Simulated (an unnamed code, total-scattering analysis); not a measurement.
## Worked example: from partials to totals in BeF2

A simulated model of BeF2 at 1920 K, fixed volume (mean pressure 1.9 GPa), from ab initio molecular dynamics with the unnamed code (PBE, plane waves, PAW set soft_1, Nose-Hoover chain, no spin, fixed volume). The average runs over 1.06 ps of 72 atoms, so shells between rare elements are rough. Mean temperature 1928 K, largest m.s.d. 2.78 Å², energy drift +60 meV an atom (last third less first, no steady trend); the first quarter of the run is discarded. Preparation: a classical melt of SiO2 with the elements renamed and the cell rescaled, then 0.4 ps at 1920 K with a cheaper basis and a friction of 10 ps⁻¹ (mean temperature of the first stage 1713 K), too short to forget the start in full. So short a stretch relaxes bonds and nearest shells but still remembers its start. It is a liquid as far as so short a run tells. Atom fractions Be 0.3333, F 0.6667; masses Be 9.012, F 18.998 u; density 1.9500 g/cm³; coherent lengths Be 7.79, F 5.654 fm. Faber–Ziman partials at a few Q:

| Q (Å⁻¹) | S F–F | S Be–F | S Be–Be |
| --- | --- | --- | --- |
| 1.60 | 0.196 | 2.208 | 0.786 |
| 3.10 | 1.739 | -0.095 | 1.202 |
| 5.10 | 1.173 | 1.573 | 1.203 |

The pair function g(BeF), r in Å, every 0.06 Å up to its first minimum: 1.23 0.03, 1.29 0.30, 1.35 1.64, 1.41 3.99, 1.47 6.38, 1.53 6.97, 1.59 6.24, 1.65 4.62, 1.71 3.15, 1.77 2.16, 1.83 1.37, 1.89 0.88, 1.95 0.54, 2.01 0.47, 2.07 0.27, 2.13 0.19, 2.19 0.15, 2.25 0.16, 2.31 0.14, 2.37 0.14.

**Tasks.** (a) The number density. (b) The neutron weights. (c) The neutron S(Q) at the listed Q. (d) The Bhatia–Thornton terms S_NN and S_CC there. (e) The number of F around Be.

(a) The mean mass is 0.3333×9.012 + 0.6667×18.998 = 15.670 u, so ρ₀ = 1.9500/(15.670 × 1.66054) = 0.07494 Å⁻³.

(b) ⟨b⟩ = 0.3333×7.79 + 0.6667×5.654 = 6.366 fm. The weight of a pair is ci cj bi bj (2 − δij)/⟨b⟩²: F–F 0.351, Be–F 0.483, Be–Be 0.166; they sum to 1.000.

(c) S = 1 + Σ w (Sij − 1). At 1.60 Å⁻¹: 1 − 0.282 + 0.583 − 0.036 = 1.265; Be–F pushes up most; F–F pulls down most. At 3.10 Å⁻¹: 1 + 0.259 − 0.529 + 0.034 = 0.764; F–F pushes up most; Be–F pulls down most. At 5.10 Å⁻¹: 1 + 0.061 + 0.277 + 0.034 = 1.372; Be–F pushes up most.

(d) S_NN = c₁²S₁₁ + c₂²S₂₂ + 2c₁c₂S₁₂ and S_CC = c₁c₂[1 + c₁c₂(S₁₁ + S₂₂ − 2S₁₂)], with 1 = Be: 1.60 Å⁻¹: S_NN = 1.16, S_CC/(c₁c₂) = 0.24; 3.10 Å⁻¹: S_NN = 0.86, S_CC/(c₁c₂) = 1.70; 5.10 Å⁻¹: S_NN = 1.35, S_CC/(c₁c₂) = 0.83. A random mixture has S_CC/(c₁c₂) = 1; a value well above it means concentration waves of period 2π/Q: alternation near the main peak or below it, clustering toward Q = 0.

(e) n = 4πρ₀ c(F) Σ r² g Δr. The sum Σ r² g over the listed points is 102.7 Å², so n = 4π × 0.07494 × 0.6667 × 102.7 × 0.06 = 3.87; counting pairs in the frames up to 2.42 Å gives 3.87. By balance, each F has n c(Be)/c(F) = 1.93 Be.

Measured cost of this study's runs, whether or not they are used above (unnamed code, PBE, BeF2, 72 atoms, k-mesh 1×1×1), all on 4 threads of Arm Neoverse V1, shared host:

| run | cutoff | wall time |
| --- | --- | --- |
| dynamics of 249 steps | 320 eV | 15 min |
| dynamics of 941 steps | 420 eV | 79 min |
